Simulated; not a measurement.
# (ZnSe)3(MgS)1 [001] superlattice, started as zinc blende: phonons and vibrational spectra, part 3 of 3

Task: relax (ZnSe)3(MgS)1 [001] superlattice, started as zinc blende, then find its harmonic phonons.

DFT PBE, scalar-relativistic, plane waves, PAW.

So far. Step 4 (Tight relaxation): The largest force component left is 0.38 meV/Å and the pressure is 0.000 GPa, within the tolerances set. The cell now holds 23.46 Å³/atom. Step 5 (Linear response at the zone centre): Before it was imposed, the acoustic sum rule was missed by 9.0e-5 eV/Å² and the charge sum rule by 0.031 e. The charge miss is large and points to the mesh or the basis. The lowest optical mode is real, 55.5 cm⁻¹.

The structure was built from a prototype and need not be the compound's stable phase.

## (6) Isotope substitution, element Mg, natural mass 24.305 amu

An isotope changes the mass and not the force constants, so no new electronic calculation is needed; the shifts show which modes move this element.

The same force constants with the mass of Mg changed from 24.305 to 25.983 u (phonopy, no LO-TO term). Both lists are sorted by frequency; levels can cross, so a row need not hold one and the same mode. Modes under 3 cm⁻¹ are left out. Isotope shifts, by row:

```
    q  rank  natural mass (cm⁻¹)  changed mass (cm⁻¹)
0 0 0     4                55.48                55.45
0 0 0     5                59.17                59.16
0 0 0     6                64.61                64.57
0 0 0     7                64.86                64.65
0 0 0     8                75.44                75.19
0 0 0     9                96.41                95.09
0 0 0    10                108.2                108.2
0 0 0    11                127.5                127.2
0 0 0    12                190.4                190.4
0 0 0    13                191.2                191.2
0 0 0    14                194.2                194.2
0 0 0    15                196.1                196.1
0 0 0    16                196.8                196.8
0 0 0    17                  199                  199
0 0 0    18                206.8                206.8
0 0 0    19                211.9                211.5
0 0 0    20                241.3                240.9
0 0 0    21                252.4                251.3
0 0 0    22                273.1                266.8
0 0 0    23                325.8                320.4
0 0 0    24                339.9                332.6
```

A mode of this element alone would shift by -3.28 %. The highest zone-centre frequency without the field goes from 339.9 to 332.6 cm⁻¹ (-2.2 %). The product of the frequency ratios over all optical modes at Γ is 0.909; the product rule, (m/m′)^(3k/2) (M′/M)^(3/2) with k = 1 such atoms and M the mass of the cell, gives 0.909.

## (7) Another isotope, element S, natural mass 32.06 amu

The same for S, from 32.06 to 33.97 u.

The same force constants with the mass of S changed from 32.060 to 33.968 u (phonopy, no LO-TO term). Both lists are sorted by frequency; levels can cross, so a row need not hold one and the same mode. Modes under 3 cm⁻¹ are left out. Isotope shifts, by row:

```
    q  rank  natural mass (cm⁻¹)  changed mass (cm⁻¹)
0 0 0     4                55.48                55.44
0 0 0     5                59.17                59.09
0 0 0     6                64.61                64.57
0 0 0     7                64.86                64.76
0 0 0     8                75.44                75.31
0 0 0     9                96.41                95.31
0 0 0    10                108.2                108.1
0 0 0    11                127.5                  127
0 0 0    12                190.4                190.4
0 0 0    13                191.2                191.2
0 0 0    14                194.2                194.2
0 0 0    15                196.1                  196
0 0 0    16                196.8                196.8
0 0 0    17                  199                  199
0 0 0    18                206.8                206.2
0 0 0    19                211.9                211.8
0 0 0    20                241.3                236.4
0 0 0    21                252.4                249.6
0 0 0    22                273.1                272.8
0 0 0    23                325.8                321.3
0 0 0    24                339.9                337.4
```

A mode of this element alone would shift by -2.85 %. The highest zone-centre frequency without the field goes from 339.9 to 337.4 cm⁻¹ (-0.7 %). The product of the frequency ratios over all optical modes at Γ is 0.922; the product rule, (m/m′)^(3k/2) (M′/M)^(3/2) with k = 1 such atoms and M the mass of the cell, gives 0.922.

## (8) Isotope substitution, element Se, natural mass 78.971 amu

The same for Se, from 78.97 to 81.92 u.

The same force constants with the mass of Se changed from 78.971 to 81.917 u (phonopy, no LO-TO term). Both lists are sorted by frequency; levels can cross, so a row need not hold one and the same mode. Modes under 3 cm⁻¹ are left out. Isotope shifts, by row:

```
    q  rank  natural mass (cm⁻¹)  changed mass (cm⁻¹)
0 0 0     4                55.48                55.03
0 0 0     5                59.17                58.78
0 0 0     6                64.61                64.15
0 0 0     7                64.86                64.34
0 0 0     8                75.44                74.93
0 0 0     9                96.41                96.28
0 0 0    10                108.2                107.1
0 0 0    11                127.5                126.5
0 0 0    12                190.4                188.6
0 0 0    13                191.2                189.5
0 0 0    14                194.2                192.3
0 0 0    15                196.1                194.2
0 0 0    16                196.8                  195
0 0 0    17                  199                196.9
0 0 0    18                206.8                205.1
0 0 0    19                211.9                210.7
0 0 0    20                241.3                  241
0 0 0    21                252.4                251.6
0 0 0    22                273.1                272.1
0 0 0    23                325.8                325.8
0 0 0    24                339.9                339.6
```

A mode of this element alone would shift by -1.81 %. The highest zone-centre frequency without the field goes from 339.9 to 339.6 cm⁻¹ (-0.1 %). The product of the frequency ratios over all optical modes at Γ is 0.871; the product rule, (m/m′)^(3k/2) (M′/M)^(3/2) with k = 3 such atoms and M the mass of the cell, gives 0.871.

## (9) Another isotope, element Zn, natural mass 65.38 amu

The same for Zn, from 65.38 to 67.92 u.

The same force constants with the mass of Zn changed from 65.380 to 67.925 u (phonopy, no LO-TO term). Both lists are sorted by frequency; levels can cross, so a row need not hold one and the same mode. Modes under 3 cm⁻¹ are left out. Isotope shifts, by row:

```
    q  rank  natural mass (cm⁻¹)  changed mass (cm⁻¹)
0 0 0     4                55.48                54.91
0 0 0     5                59.17                58.49
0 0 0     6                64.61                63.89
0 0 0     7                64.86                64.31
0 0 0     8                75.44                74.78
0 0 0     9                96.41                96.19
0 0 0    10                108.2                107.2
0 0 0    11                127.5                126.7
0 0 0    12                190.4                188.7
0 0 0    13                191.2                189.5
0 0 0    14                194.2                192.4
0 0 0    15                196.1                194.5
0 0 0    16                196.8                195.1
0 0 0    17                  199                197.5
0 0 0    18                206.8                205.1
0 0 0    19                211.9                209.7
0 0 0    20                241.3                240.4
0 0 0    21                252.4                251.1
0 0 0    22                273.1                273.1
0 0 0    23                325.8                325.8
0 0 0    24                339.9                339.8
```

A mode of this element alone would shift by -1.89 %. The highest zone-centre frequency without the field goes from 339.9 to 339.8 cm⁻¹ (-0.0 %). The product of the frequency ratios over all optical modes at Γ is 0.862; the product rule, (m/m′)^(3k/2) (M′/M)^(3/2) with k = 3 such atoms and M the mass of the cell, gives 0.862.

## (10) Results

| Item | Value |
| --- | --- |
| space group after relaxation (within 0.01 Å) | Pmm2 |
| volume per atom | 23.5 Å³ |
| gap on the k-mesh | 1.51 eV |
| highest optical mode at the zone centre (no LO-TO term) | 340 cm⁻¹ |
| top of the zone-centre spectrum with the field | 366 cm⁻¹ |
| lowest optical zone-centre mode | 55.5 cm⁻¹ |
| mean high-frequency dielectric constant | 6.28 |
| mean static dielectric constant | 9.61 |
| largest Born charge (third of the trace) | -2.24 e |
| imaginary modes at Γ (the only wavevector solved) | none |

**Reading.** The structure is stable against zone-centre distortions, since no mode there is imaginary; other wavevectors were not solved, so zone-boundary instabilities are untested. Without the field, the optical modes at Γ span 55 to 340 cm⁻¹. No dispersion was computed. The highest mode in this list at Γ, 339.9 cm⁻¹, has its largest share on Mg (67 % of the kinetic energy). With the macroscopic field of the longitudinal modes the top of the zone-centre spectrum lies at 366 cm⁻¹, against 340 cm⁻¹ without it. Lattice motion raises the mean dielectric constant from 6.284 to 9.615. The strongest infrared line is at 340 cm⁻¹. Averaged over orientations, the strongest Raman line at 532 nm and 300 K is at 252 cm⁻¹, among the modes without the field; their longitudinal partners can be Raman active too. The tensors are the static, non-resonant ones, while 532 nm light (2.33 eV) lies above the computed gap. With the field response the log warns that the k mesh is coarse for the force constants too, so the frequencies may not be converged. In this run the field response is not settled by the k meshes in reach, so its dielectric tensor, Born charges and longitudinal modes are rough. The program warns that the Raman tensors are not converged in the k mesh, so the intensities are rough. The starting cell was built on a prototype and not taken from a measurement, so the phase need not exist. These are harmonic frequencies at zero temperature: anharmonic shifts, linewidths and thermal expansion are left out.

Measured cost of this study's runs, whether or not they are used above (PBE, MgZn3Se3S, 8 atoms, cutoff 420 eV), all on 8 threads of Arm Neoverse V2, shared host:

| run | k-mesh | runs | wall time |
| --- | --- | --- | --- |
| SCF | 4×4×2 | 1 | 2.3 s |
| cell relaxation | 6×6×2 | 2 | 17 to 18 s each |
| cell relaxation | 8×8×2 | 1 | 28 s |
| DFPT phonons and Raman tensors | 8×8×2 | 1 | 28 min |

[Logs are printed without paths, hosts, clocks, repeated set-up lines and the standing remarks that a program may print on its own settings, such as how far it seeks lower states.]

[Hosts, paths, dates, database ids (printed as entryN), source tags and the programs' standing remarks are cut or masked in the printed files.]
